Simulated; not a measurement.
# Gap series from Ta(100) / 4.75 Å vacuum / Ta(100), part 2 of 2

Aim: how fast does the conductance fall with the vacuum gap, starting from Ta(100) / 4.75 Å vacuum / Ta(100)?

unnamed code; plane-wave DFT, PBEsol, PAW files; density and current solved under bias between two reservoirs (Landauer), atoms on ideal sites; PAW set soft_1.

So far, I/V at the lowest positive bias, per cell (G₀): step 2 (the sweep at 4.75 Å) 0.214; step 3 (another cell, gap 6.5 A, plane to plane) 0.0293.

## Step 4: The sweep at 3.25 Å, gap 3.25 A, plane to plane

The electrodes are moved to 3.25 Å; the physical settings stay.

The cell differs from the one that the last finished run ended in (c 66.736 → 63.486 Å).

The input, input.yaml:

```yaml
crystal:
  lattice:
    - [3.30256, 0.0, 0.0]
    - [0.0, 3.30256, 0.0]
    - [0.0, 0.0, 63.48584]
  atoms:
    - { symbol: Ta, position: [0.0, 0.0, 0.1102608078] }
    - { symbol: Ta, position: [0.5, 0.5, 0.1362710173] }
    - { symbol: Ta, position: [0.0, 0.0, 0.1622812268] }
    - { symbol: Ta, position: [0.5, 0.5, 0.1882914363] }
    - { symbol: Ta, position: [0.0, 0.0, 0.2143016458] }
    - { symbol: Ta, position: [0.5, 0.5, 0.2403118554] }
    - { symbol: Ta, position: [0.0, 0.0, 0.2663220649] }
    - { symbol: Ta, position: [0.5, 0.5, 0.2923322744] }
    - { symbol: Ta, position: [0.0, 0.0, 0.3183424839] }
    - { symbol: Ta, position: [0.5, 0.5, 0.3443526935] }
    - { symbol: Ta, position: [0.0, 0.0, 0.370362903] }
    - { symbol: Ta, position: [0.5, 0.5, 0.3963731125] }
    - { symbol: Ta, position: [0.0, 0.0, 0.422383322] }
    - { symbol: Ta, position: [0.5, 0.5, 0.4483935315] }
    - { symbol: Ta, position: [0.0, 0.0, 0.4744037411] }
    - { symbol: Ta, position: [0.0, 0.0, 0.5255962589] }
    - { symbol: Ta, position: [0.5, 0.5, 0.5516064685] }
    - { symbol: Ta, position: [0.0, 0.0, 0.577616678] }
    - { symbol: Ta, position: [0.5, 0.5, 0.6036268875] }
    - { symbol: Ta, position: [0.0, 0.0, 0.629637097] }
    - { symbol: Ta, position: [0.5, 0.5, 0.6556473065] }
    - { symbol: Ta, position: [0.0, 0.0, 0.6816575161] }
    - { symbol: Ta, position: [0.5, 0.5, 0.7076677256] }
    - { symbol: Ta, position: [0.0, 0.0, 0.7336779351] }
    - { symbol: Ta, position: [0.5, 0.5, 0.7596881446] }
    - { symbol: Ta, position: [0.0, 0.0, 0.7856983542] }
    - { symbol: Ta, position: [0.5, 0.5, 0.8117085637] }
    - { symbol: Ta, position: [0.0, 0.0, 0.8377187732] }
    - { symbol: Ta, position: [0.5, 0.5, 0.8637289827] }
    - { symbol: Ta, position: [0.0, 0.0, 0.8897391922] }
kpoints:
  mp_grid: { grid: [6, 6, 1] }
hamiltonian:
  xc: pbesol
  pseudopotentials: { kind: paw, paw: { folder: soft_1 }, xc_functional: pbe }
scf:
  occupations: { method: fermi_dirac, width: 0.1 }
  max_iter: 80
output:
  current_voltage:
    leads: [[6, 8], [21, 23]]
    bias: [0.6]
    kmesh: [14, 14]
    de: 0.036
    electrode_ends: [14, 15]
  write_potential: true
  write_density: true
  volumetric_format: npy
```

The run is started by

```sh
> dft run input.yaml --threads 4 --pin off --max-ram 15360MiB --backend cpu --events-out ev --progress --plain --runs-dir out
```

Numbers of over 12 decimals in the logs are rounded to 6 here.

Log:

```text
[...]
Crystal: 30 atoms, lattice volume = 692.434 Å³
Basis set: ecut = 420 eV, 13669 PW (Γ)
Bands: 234, of which v1, the nominal top of the filled ones, is band 195 counted from 1 (194 counted from 0)
Symmetry: 16 space group operations
[...]
k-points: 10 of 36
[...]
k-point 2: bands = [... 191 lower, 13.6780, 13.6911, 13.7235, 13.7619, 13.8202, 13.8313, 13.8398, 13.8558, ... 35 higher]
  k-point 9: bands = [... 191 lower, 13.4950, 13.5895, 13.5895, 13.9982, 13.9982, 14.1017, 14.1017, 14.5026, ... 35 higher]
--- Current–voltage curve ---
[...]
electrodes : end at 30.12 and 33.37 Å
  density    : 354 bands, filled at a thermal energy of 1.000e-1 eV; current at 300 K
[...]
At 0 V the conductance is 6.1967e-5 S, 5.6814e14 S/m².
[key lines of the parts left out:]
SCF converged after 13 iterations
Free energy (F): -294215.319749 eV
Fermi energy:    13.568007 eV
```

It took 14 min on 4 threads of Arm Neoverse V1, shared host; peak memory 6.6 GiB.

This step gave:

```
free energy                               : -294215.3197 eV
energy at zero smearing                   : -294214.6398 eV
Fermi energy                              : 13.57 eV
conductance at 0 V                        : 5.68e14 S/m²
conductance at 0 V per cell               : 0.7998 G₀
current at 0.6 V                          : 2.50e-5 A
voltage drop at 0.6 V                     : 0.4719 V
I/V at the lowest positive bias, per cell : 0.5387 G₀
```

Cell area 10.907 Å². The current through one cell, I by bias:

| bias (V) | current through one cell, I (μA) |
| --- | --- |
| 0.000 | 0 |
| 0.600 | 25.0 |

I/V at 0.6 V is 0.5387 G0 per cell, against 0.02931 at 6.5 Å. The conductance at 0 V is 1.5 times that: the 0 V transmission averaged over ±0.3 eV is 0.77; the step from there to 0.54 is the change of the transmission under bias.

By hand for the two widest gaps: β = ln(0.214/0.0293) / (6.5 − 4.75) Å = 1.14 Å⁻¹, and ħ²β²/8m = 0.9525 eV Å² × β² = 1.23 eV.

## Step 5: All levels side by side

Times are for 4 threads of Arm Neoverse V1, shared host. The runs compared:

| no. | gap (A, plane to plane) | I/V at the lowest positive bias, per cell (G₀) | current at 0.6 V (A) | time | memory (GiB) |
| --- | --- | --- | --- | --- | --- |
| 1 | 3.25 | 0.5387 | 2.50e-5 | 14 min | 6.6 |
| 2 | 4.75 | 0.2137 | 9.93e-6 | 15 min | 7.2 |
| 3 | 6.5 | 0.02931 | 1.36e-6 | 15 min | 6.9 |

The runs together. Transmission per spin at 0 V, zone mean against energy, zero at the Fermi level:

| energy (eV) | 3.25 | 4.75 | 6.5 |
| --- | --- | --- | --- |
| -0.288 | 0.826 | 0.187 | 0.0289 |
| -0.252 | 0.837 | 0.186 | 0.0268 |
| -0.216 | 0.838 | 0.197 | 0.0260 |
| -0.180 | 0.832 | 0.200 | 0.0262 |
| -0.144 | 0.829 | 0.235 | 0.0294 |
| -0.108 | 0.831 | 0.246 | 0.0306 |
| -0.072 | 0.834 | 0.267 | 0.0403 |
| -0.036 | 0.811 | 0.279 | 0.0465 |
| 0.000 | 0.793 | 0.288 | 0.0456 |
| 0.036 | 0.788 | 0.278 | 0.0388 |
| 0.072 | 0.779 | 0.304 | 0.0377 |
| 0.108 | 0.716 | 0.312 | 0.0359 |
| 0.144 | 0.698 | 0.326 | 0.0354 |
| 0.180 | 0.696 | 0.378 | 0.0481 |
| 0.216 | 0.675 | 0.429 | 0.0381 |
| 0.252 | 0.689 | 0.381 | 0.0425 |
| 0.288 | 0.650 | 0.399 | 0.0474 |

## Step 6: Results

| Item | Value |
| --- | --- |
| I/V at 0.6 V, gap 3.25 Å | 0.5387 G0 per cell |
| I/V at 0.6 V, gap 4.75 Å | 0.2137 G0 per cell |
| I/V at 0.6 V, gap 6.5 Å | 0.02931 G0 per cell |
| decay constant β over all gaps | 0.902 Å⁻¹ |
| decay constant β between the two widest gaps | 1.14 Å⁻¹ |
| apparent barrier ħ²β²/8m from the widest gaps | 1.23 eV |

In words: Between the two widest gaps the current (at 0.6 V) falls by a factor of 3.1 per ångström (β = 1.1 Å⁻¹), an apparent barrier of 1.2 eV. The gaps are counted from plane to plane of nuclei. Over all gaps β is 0.90 Å⁻¹, lower, since the current saturates towards contact (0.54 G0 per cell at 3.25 Å). That is far under a work function; overlap of the surface potentials can't be assumed to explain it, and resonant states of the two faces may carry the current. The conductance at 0 V is 1.5 times I/V at 3.25 Å, 1.3 times I/V at 4.75 Å and 1.5 times I/V at 6.5 Å. At 6.5 Å the 0 V transmission averaged over ±0.3 eV is 0.037; the step from there to 0.029 is the change of the transmission under bias. The decay is taken from the current. At 0.6 V the share of the bias that falls between the cuts in the two leads rises from 79 % at 3.25 Å to 98.1 % at 6.5 Å. On every other k-point the current at 4.75 Å differs by up to 16 % (at 0.6 V), so the mesh isn't converged. Spin-orbit coupling is left out, which matters for Ta.

[Logs are printed without paths, hosts, clocks, repeated set-up lines and the standing remarks that a program may print on its own settings, such as how far it seeks lower states.]

[Hosts, paths, dates, database ids (printed as entryN), source tags and the programs' standing remarks are cut or masked in the printed files.]
